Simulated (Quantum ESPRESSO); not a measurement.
# 1T-TaS2, 1 layer: vacuum convergence, part 2 of 3

Which setting serves for 1T-TaS2, 1 layer? The runs below step through one kind of setting.

Quantum ESPRESSO 7.5; plane-wave DFT, PBE, GBRV ultrasoft pseudopotentials.

So far. Step 2 (Self-consistent run: 24 Å of vacuum): The run needed 14 iterations to bring the estimated error under 1e-07 Ry; the largest force on any atom, held or free, is 2.50 eV/Å, so this geometry is far from relaxed and its levels are not those of the real material. The starting moments died out. Step 3 (Potential by pp.x): Inside the slab this potential holds the local part of the pseudopotentials, which can be repulsive at the nuclei; only its value in the vacuum has a meaning of its own.

**4. Self-consistent run: 18 Å of vacuum**

Input file c2.in:

```
&control
  prefix = 'c2'
  outdir = './out'
  pseudo_dir = './pseudo'
  calculation = 'scf'
  tprnfor = .true.
/
&system
  ibrav = 0
  nat = 3
  ntyp = 2
  ecutwfc = 40
  ecutrho = 200
  occupations = 'smearing'
  smearing = 'fd'
  degauss = 0.004
  nspin = 2
  starting_magnetization(2) = 0.17
/
&electrons
  conv_thr = 1e-07
  mixing_beta = 0.4
  electron_maxstep = 120
  mixing_mode = 'local-TF'
/
ATOMIC_SPECIES
  S   32.0600  s_pbe_v1.4.uspp.F.UPF
  Ta  180.9479  ta_pbe_v1.uspp.F.UPF
CELL_PARAMETERS angstrom
  3.34000000000000 0.00000000000000 0.00000000000000
  -1.67000000000000 2.89252484864002 0.00000000000000
  0.00000000000000 0.00000000000000 21.48796024442176
ATOMIC_POSITIONS crystal
  S   0.666666666667 0.333333333333 0.418839196351
  Ta  0.000000000000 0.000000000000 0.500000000000
  S   0.333333333333 0.666666666667 0.581160803649
K_POINTS automatic
  12 12 1 0 0 0
```

On the command line:

```console
OMP_NUM_THREADS=1 mpirun -n 4 pw.x -nk 4 -in c2.in > c2.out
```

The program printed:

```text
[banner, memory and clock lines left out]
Program PWSCF v.7.5 starts
[...]
Message from routine setup:
[...]
number of electrons       =        25.00
     number of Kohn-Sham states=           17
     kinetic-energy cutoff     =      40.0000  Ry
     charge density cutoff     =     200.0000  Ry
[...]
number of k points=    19  Fermi-Dirac smearing, width (Ry)=  0.0040
[...]
Dense  grid:    66945 G-vectors     FFT dimensions: (  30,  30, 192)
[...]
negative rho (up, down):  5.305E-02 3.759E-02
     Starting wfcs are   21 randomized atomic wfcs
[...]
negative rho (up, down):  4.999E-02 4.027E-02
[...]
estimated scf accuracy    <       0.23574749 Ry
     total magnetization       =     0.49 Bohr mag/cell
     absolute magnetization    =     0.66 Bohr mag/cell
[...]
negative rho (up, down):  4.680E-02 4.431E-02
[...]
estimated scf accuracy    <       0.07724018 Ry
     total magnetization       =     0.40 Bohr mag/cell
     absolute magnetization    =     0.56 Bohr mag/cell
[...]
negative rho (up, down):  4.745E-02 4.648E-02
[...]
estimated scf accuracy    <       0.01422959 Ry
     total magnetization       =     0.25 Bohr mag/cell
     absolute magnetization    =     0.39 Bohr mag/cell
[...]
negative rho (up, down):  4.698E-02 4.775E-02
[...]
estimated scf accuracy    <       0.00594026 Ry
     total magnetization       =     0.18 Bohr mag/cell
     absolute magnetization    =     0.26 Bohr mag/cell
[...]
negative rho (up, down):  4.706E-02 4.713E-02
[...]
estimated scf accuracy    <       0.00093191 Ry
     total magnetization       =     0.11 Bohr mag/cell
     absolute magnetization    =     0.16 Bohr mag/cell
[...]
negative rho (up, down):  4.749E-02 4.726E-02
[...]
estimated scf accuracy    <       0.00349170 Ry
     total magnetization       =     0.05 Bohr mag/cell
     absolute magnetization    =     0.07 Bohr mag/cell
[...]
negative rho (up, down):  4.714E-02 4.704E-02
[...]
estimated scf accuracy    <       0.00056578 Ry
     total magnetization       =     0.01 Bohr mag/cell
     absolute magnetization    =     0.01 Bohr mag/cell
[...]
negative rho (up, down):  4.741E-02 4.741E-02
[...]
estimated scf accuracy    <       0.00048843 Ry
     total magnetization       =    -0.00 Bohr mag/cell
     absolute magnetization    =     0.00 Bohr mag/cell
[...]
negative rho (up, down):  4.779E-02 4.785E-02
[...]
estimated scf accuracy    <       0.00024627 Ry
     total magnetization       =    -0.03 Bohr mag/cell
     absolute magnetization    =     0.04 Bohr mag/cell
[...]
negative rho (up, down):  4.775E-02 4.773E-02
[...]
estimated scf accuracy    <       0.00001168 Ry
     total magnetization       =    -0.03 Bohr mag/cell
     absolute magnetization    =     0.04 Bohr mag/cell
[...]
negative rho (up, down):  4.757E-02 4.752E-02
[...]
estimated scf accuracy    <       0.00000858 Ry
     total magnetization       =    -0.03 Bohr mag/cell
     absolute magnetization    =     0.03 Bohr mag/cell
[...]
negative rho (up, down):  4.757E-02 4.753E-02
[...]
estimated scf accuracy    <       0.00000284 Ry
     total magnetization       =    -0.01 Bohr mag/cell
     absolute magnetization    =     0.02 Bohr mag/cell
[...]
negative rho (up, down):  4.754E-02 4.755E-02
[...]
estimated scf accuracy    <       0.00000012 Ry
     total magnetization       =    -0.01 Bohr mag/cell
     absolute magnetization    =     0.01 Bohr mag/cell
[...]
negative rho (up, down):  4.754E-02 4.754E-02
[...]
the Fermi energy is    -0.9838 ev
!    total energy              =    -190.26525067 Ry
     estimated scf accuracy    <       0.00000005 Ry
     smearing contrib. (-TS)   =      -0.00148713 Ry
     internal energy E=F+TS    =    -190.26376353 Ry
[...]
one-electron contribution =    -984.87763287 Ry
     hartree contribution      =     491.68989327 Ry
     xc contribution           =     -58.89350240 Ry
     ewald contribution        =     361.81747847 Ry
     total magnetization       =    -0.00 Bohr mag/cell
     absolute magnetization    =     0.01 Bohr mag/cell
     convergence has been achieved in  14 iterations
     negative rho (up, down):  4.754E-02 4.754E-02
[...]
Total force =     0.137391     Total SCF correction =     0.000224
[...]
```

Elapsed: 29 s, on 4 MPI ranks of Arm Neoverse V2, shared host; peak memory 0.72 GiB.

Numbers from this step:

- Fermi energy: -0.9838 eV
- site moments: 1.00e-4, -0.0026, 1.00e-4 μB

The program's own clock; routines nest. Time by routine:

| routine | wall time (s) | calls |
| --- | --- | --- |
| PWSCF | 28.93 | 1 |
| electrons | 27.24 | 1 |
| c_bands | 14.19 | 15 |
| cegterg | 12.31 | 150 |
| h_psi | 9.62 | 510 |
| fftw | 8.27 | 14958 |
| vloc_psi | 7.76 | 510 |
| sum_band | 6.08 | 15 |
| mix_rho | 3.15 | 15 |
| newd | 2.39 | 15 |
| ffts | 1.67 | 1659 |
| v_of_rho | 1.55 | 15 |
| calbec | 1.36 | 700 |
| init_run | 1.07 | 1 |

**5. Electrostatic potential**

Input file c2.pot.in:

```
&inputpp
  prefix = 'c2'
  outdir = './out'
  filplot = 'c2.pot.dat'
  plot_num = 11
/
```

On the command line:

```console
OMP_NUM_THREADS=1 mpirun -n 4 pp.x -in c2.pot.in > c2.pot.out
```

It took 1 s on 4 MPI ranks; peak memory 0.13 GiB; 3.7 s of CPU time.

Counted from each run's own zero (the Fermi level), the vacuum level differs from the first run's by -1 meV.

**6. Ground state: 14 Å of vacuum**

c4.in is the input of step 4 with these lines changed:

```diff
@@ -1,3 +1,3 @@
 &control
-  prefix = 'c2'
+  prefix = 'c4'
   outdir = './out'
@@ -31,7 +31,7 @@
   -1.67000000000000 2.89252484864002 0.00000000000000
-  0.00000000000000 0.00000000000000 21.48796024442176
+  0.00000000000000 0.00000000000000 17.48796024442176
 ATOMIC_POSITIONS crystal
-  S   0.666666666667 0.333333333333 0.418839196351
+  S   0.666666666667 0.333333333333 0.400275383873
   Ta  0.000000000000 0.000000000000 0.500000000000
-  S   0.333333333333 0.666666666667 0.581160803649
+  S   0.333333333333 0.666666666667 0.599724616127
 K_POINTS automatic
```

On the command line:

```console
OMP_NUM_THREADS=1 mpirun -n 4 pw.x -nk 4 -in c4.in > c4.out
```

The program printed:

```text
[banner, memory and clock lines left out]
Program PWSCF v.7.5 starts
[...]
Message from routine setup:
[...]
number of electrons       =        25.00
     number of Kohn-Sham states=           17
     kinetic-energy cutoff     =      40.0000  Ry
     charge density cutoff     =     200.0000  Ry
[...]
number of k points=    19  Fermi-Dirac smearing, width (Ry)=  0.0040
[...]
Dense  grid:    54491 G-vectors     FFT dimensions: (  30,  30, 150)
[...]
negative rho (up, down):  5.387E-02 3.816E-02
     Starting wfcs are   21 randomized atomic wfcs
[...]
negative rho (up, down):  5.081E-02 4.093E-02
[...]
estimated scf accuracy    <       0.23570745 Ry
     total magnetization       =     0.49 Bohr mag/cell
     absolute magnetization    =     0.66 Bohr mag/cell
[...]
negative rho (up, down):  4.759E-02 4.507E-02
[...]
estimated scf accuracy    <       0.07750471 Ry
     total magnetization       =     0.40 Bohr mag/cell
     absolute magnetization    =     0.56 Bohr mag/cell
[...]
negative rho (up, down):  4.822E-02 4.713E-02
[...]
estimated scf accuracy    <       0.01416069 Ry
     total magnetization       =     0.25 Bohr mag/cell
     absolute magnetization    =     0.39 Bohr mag/cell
[...]
negative rho (up, down):  4.769E-02 4.838E-02
[...]
estimated scf accuracy    <       0.00590786 Ry
     total magnetization       =     0.19 Bohr mag/cell
     absolute magnetization    =     0.27 Bohr mag/cell
[...]
negative rho (up, down):  4.780E-02 4.786E-02
[...]
estimated scf accuracy    <       0.00088434 Ry
     total magnetization       =     0.11 Bohr mag/cell
     absolute magnetization    =     0.16 Bohr mag/cell
[...]
negative rho (up, down):  4.820E-02 4.796E-02
[...]
estimated scf accuracy    <       0.00331865 Ry
     total magnetization       =     0.05 Bohr mag/cell
     absolute magnetization    =     0.07 Bohr mag/cell
[...]
negative rho (up, down):  4.784E-02 4.779E-02
[...]
estimated scf accuracy    <       0.00046827 Ry
     total magnetization       =     0.01 Bohr mag/cell
     absolute magnetization    =     0.01 Bohr mag/cell
[...]
negative rho (up, down):  4.788E-02 4.790E-02
[...]
estimated scf accuracy    <       0.00033769 Ry
     total magnetization       =    -0.00 Bohr mag/cell
     absolute magnetization    =     0.00 Bohr mag/cell
[...]
negative rho (up, down):  4.809E-02 4.811E-02
[...]
estimated scf accuracy    <       0.00016205 Ry
     total magnetization       =    -0.03 Bohr mag/cell
     absolute magnetization    =     0.03 Bohr mag/cell
[...]
negative rho (up, down):  4.813E-02 4.811E-02
[...]
estimated scf accuracy    <       0.00000164 Ry
     total magnetization       =    -0.02 Bohr mag/cell
     absolute magnetization    =     0.03 Bohr mag/cell
[...]
negative rho (up, down):  4.815E-02 4.813E-02
[...]
estimated scf accuracy    <       0.00000197 Ry
     total magnetization       =    -0.02 Bohr mag/cell
     absolute magnetization    =     0.02 Bohr mag/cell
[...]
negative rho (up, down):  4.817E-02 4.815E-02
[...]
estimated scf accuracy    <       0.00000123 Ry
     total magnetization       =    -0.01 Bohr mag/cell
     absolute magnetization    =     0.01 Bohr mag/cell
[...]
negative rho (up, down):  4.816E-02 4.815E-02
[...]
the Fermi energy is     0.0108 ev
!    total energy              =    -190.26524100 Ry
     estimated scf accuracy    <       0.00000005 Ry
     smearing contrib. (-TS)   =      -0.00148682 Ry
     internal energy E=F+TS    =    -190.26375418 Ry
[...]
one-electron contribution =    -713.27708037 Ry
     hartree contribution      =     356.80320958 Ry
     xc contribution           =     -58.89358421 Ry
     ewald contribution        =     225.10370081 Ry
     total magnetization       =    -0.01 Bohr mag/cell
     absolute magnetization    =     0.01 Bohr mag/cell
     convergence has been achieved in  13 iterations
     negative rho (up, down):  4.816E-02 4.815E-02
[...]
Total force =     0.137575     Total SCF correction =     0.000139
[...]
```

The job ended after 22 s (4 MPI ranks; peak memory 0.7 GiB; 89 s of CPU time).

Numbers from this step:

| Property | Result |
| --- | --- |
| free energy | -2588.6905 eV |
| energy at zero smearing | -2588.6804 eV |
| Fermi energy | 0.0108 eV |
| magnetization | -0.01 μB |
| site moments | 2.00e-4, -0.0046, 2.00e-4 μB |

The program's own clock; routines nest. Time by routine:

| routine | wall time (s) | calls |
| --- | --- | --- |
| PWSCF | 21.76 | 1 |
| electrons | 20.31 | 1 |
| c_bands | 10.49 | 14 |
| cegterg | 9.12 | 140 |
| h_psi | 7.08 | 467 |
| fftw | 6.02 | 13852 |
| vloc_psi | 5.66 | 467 |
| sum_band | 4.58 | 14 |
| mix_rho | 2.34 | 14 |
| newd | 1.82 | 14 |
| ffts | 1.27 | 1460 |
| v_of_rho | 1.19 | 14 |
| calbec | 1.05 | 647 |
| init_run | 0.91 | 1 |

**7. Electrostatic potential**

Input file c4.pot.in:

```
&inputpp
  prefix = 'c4'
  outdir = './out'
  filplot = 'c4.pot.dat'
  plot_num = 11
/
```

On the command line:

```console
OMP_NUM_THREADS=1 mpirun -n 4 pp.x -in c4.pot.in > c4.pot.out
```

Elapsed: 0.96 s, on 4 MPI ranks; peak memory 0.12 GiB; 3.5 s of CPU time.

Numbers from this step:

* potential in the middle of the vacuum, over the Fermi level: 5.329 eV

Counted from each run's own zero (the Fermi level), the vacuum level differs from the first run's by -1 meV.

**8. SCF with pw.x: 12 Å of vacuum**

c6.in is the input of step 6 with these lines changed:

```diff
@@ -1,3 +1,3 @@
 &control
-  prefix = 'c4'
+  prefix = 'c6'
   outdir = './out'
@@ -31,7 +31,7 @@
   -1.67000000000000 2.89252484864002 0.00000000000000
-  0.00000000000000 0.00000000000000 17.48796024442176
+  0.00000000000000 0.00000000000000 15.48796024442176
 ATOMIC_POSITIONS crystal
-  S   0.666666666667 0.333333333333 0.400275383873
+  S   0.666666666667 0.333333333333 0.387397688612
   Ta  0.000000000000 0.000000000000 0.500000000000
-  S   0.333333333333 0.666666666667 0.599724616127
+  S   0.333333333333 0.666666666667 0.612602311388
 K_POINTS automatic
```

On the command line:

```console
OMP_NUM_THREADS=1 mpirun -n 4 pw.x -nk 4 -in c6.in > c6.out
```

The program printed:

```text
[banner, memory and clock lines left out]
Program PWSCF v.7.5 starts
[...]
Message from routine setup:
[...]
number of electrons       =        25.00
     number of Kohn-Sham states=           17
     kinetic-energy cutoff     =      40.0000  Ry
     charge density cutoff     =     200.0000  Ry
[...]
number of k points=    19  Fermi-Dirac smearing, width (Ry)=  0.0040
[...]
Dense  grid:    48269 G-vectors     FFT dimensions: (  30,  30, 135)
[...]
negative rho (up, down):  5.501E-02 3.895E-02
     Starting wfcs are   21 randomized atomic wfcs
[...]
negative rho (up, down):  5.194E-02 4.174E-02
[...]
estimated scf accuracy    <       0.23570230 Ry
     total magnetization       =     0.49 Bohr mag/cell
     absolute magnetization    =     0.66 Bohr mag/cell
[...]
negative rho (up, down):  4.879E-02 4.611E-02
[...]
estimated scf accuracy    <       0.07755743 Ry
     total magnetization       =     0.40 Bohr mag/cell
     absolute magnetization    =     0.56 Bohr mag/cell
[...]
negative rho (up, down):  4.953E-02 4.842E-02
[...]
estimated scf accuracy    <       0.01409919 Ry
     total magnetization       =     0.25 Bohr mag/cell
     absolute magnetization    =     0.39 Bohr mag/cell
[...]
negative rho (up, down):  4.900E-02 4.973E-02
[...]
estimated scf accuracy    <       0.00593217 Ry
     total magnetization       =     0.19 Bohr mag/cell
     absolute magnetization    =     0.26 Bohr mag/cell
[...]
negative rho (up, down):  4.910E-02 4.914E-02
[...]
estimated scf accuracy    <       0.00084934 Ry
     total magnetization       =     0.11 Bohr mag/cell
     absolute magnetization    =     0.16 Bohr mag/cell
[...]
negative rho (up, down):  4.953E-02 4.927E-02
[...]
estimated scf accuracy    <       0.00326360 Ry
     total magnetization       =     0.05 Bohr mag/cell
     absolute magnetization    =     0.07 Bohr mag/cell
[...]
negative rho (up, down):  4.917E-02 4.909E-02
[...]
estimated scf accuracy    <       0.00040351 Ry
     total magnetization       =     0.01 Bohr mag/cell
     absolute magnetization    =     0.01 Bohr mag/cell
[...]
negative rho (up, down):  4.915E-02 4.917E-02
[...]
estimated scf accuracy    <       0.00028591 Ry
     total magnetization       =    -0.00 Bohr mag/cell
     absolute magnetization    =     0.00 Bohr mag/cell
[...]
negative rho (up, down):  4.932E-02 4.935E-02
[...]
estimated scf accuracy    <       0.00010208 Ry
     total magnetization       =    -0.02 Bohr mag/cell
     absolute magnetization    =     0.02 Bohr mag/cell
[...]
negative rho (up, down):  4.937E-02 4.937E-02
[...]
estimated scf accuracy    <       0.00000224 Ry
     total magnetization       =    -0.01 Bohr mag/cell
     absolute magnetization    =     0.02 Bohr mag/cell
[...]
negative rho (up, down):  4.940E-02 4.939E-02
[...]
estimated scf accuracy    <       0.00000059 Ry
     total magnetization       =    -0.01 Bohr mag/cell
     absolute magnetization    =     0.02 Bohr mag/cell
[...]
negative rho (up, down):  4.942E-02 4.940E-02
[...]
estimated scf accuracy    <       0.00000048 Ry
     total magnetization       =    -0.01 Bohr mag/cell
     absolute magnetization    =     0.01 Bohr mag/cell
[...]
negative rho (up, down):  4.940E-02 4.940E-02
[...]
the Fermi energy is     0.7005 ev
!    total energy              =    -190.26525834 Ry
     estimated scf accuracy    <       0.00000002 Ry
     smearing contrib. (-TS)   =      -0.00148712 Ry
     internal energy E=F+TS    =    -190.26377123 Ry
[...]
one-electron contribution =    -580.41917391 Ry
     hartree contribution      =     291.00726674 Ry
     xc contribution           =     -58.89360045 Ry
     ewald contribution        =     158.04173639 Ry
     total magnetization       =    -0.00 Bohr mag/cell
     absolute magnetization    =     0.01 Bohr mag/cell
     convergence has been achieved in  13 iterations
     negative rho (up, down):  4.940E-02 4.940E-02
[...]
Total force =     0.137515     Total SCF correction =     0.000074
[...]
```

It took 19 s on 4 MPI ranks; peak memory 0.52 GiB; 75 s of CPU time.

Read from the output:

```
free energy             : -2588.6907 eV
energy at zero smearing : -2588.6806 eV
Fermi energy            : 0.7005 eV
site moments            : 1.00e-4, -0.0028, 1.00e-4 μB
```

The program's own clock; routines nest. Time by routine:

| routine | wall time (s) | calls |
| --- | --- | --- |
| PWSCF | 18.31 | 1 |
| electrons | 16.99 | 1 |
| c_bands | 8.97 | 14 |
| cegterg | 7.67 | 140 |
| h_psi | 5.88 | 466 |
| fftw | 4.88 | 13848 |
| vloc_psi | 4.63 | 466 |
| sum_band | 3.87 | 14 |
| mix_rho | 1.75 | 14 |
| newd | 1.38 | 14 |
| v_of_rho | 1.11 | 14 |
| calbec | 0.92 | 646 |
| ffts | 0.88 | 1354 |
| init_run | 0.84 | 1 |

**9. Electrostatic potential**

Input file c6.pot.in:

```
&inputpp
  prefix = 'c6'
  outdir = './out'
  filplot = 'c6.pot.dat'
  plot_num = 11
/
```

On the command line:

```console
OMP_NUM_THREADS=1 mpirun -n 4 pp.x -in c6.pot.in > c6.pot.out
```

The job ended after 0.95 s (4 MPI ranks; peak memory 0.11 GiB; 3.4 s of CPU time).

Counted from each run's own zero (the Fermi level), the vacuum level differs from the first run's by -1 meV.

(Continued in part 3 of 3.)

[Logs are printed without paths, hosts, clocks, repeated set-up lines and the standing remarks that a program may print on its own settings, such as how far it seeks lower states.]

[Hosts, paths, dates, database ids (printed as entryN), source tags and the programs' standing remarks are cut or masked in the printed files.]

[Maps of the electrostatic potential energy from the unnamed code leave out the sawtooth potential of an applied field or a dipole correction, so their vacuum need not be flat; planar profiles and work functions include it.]
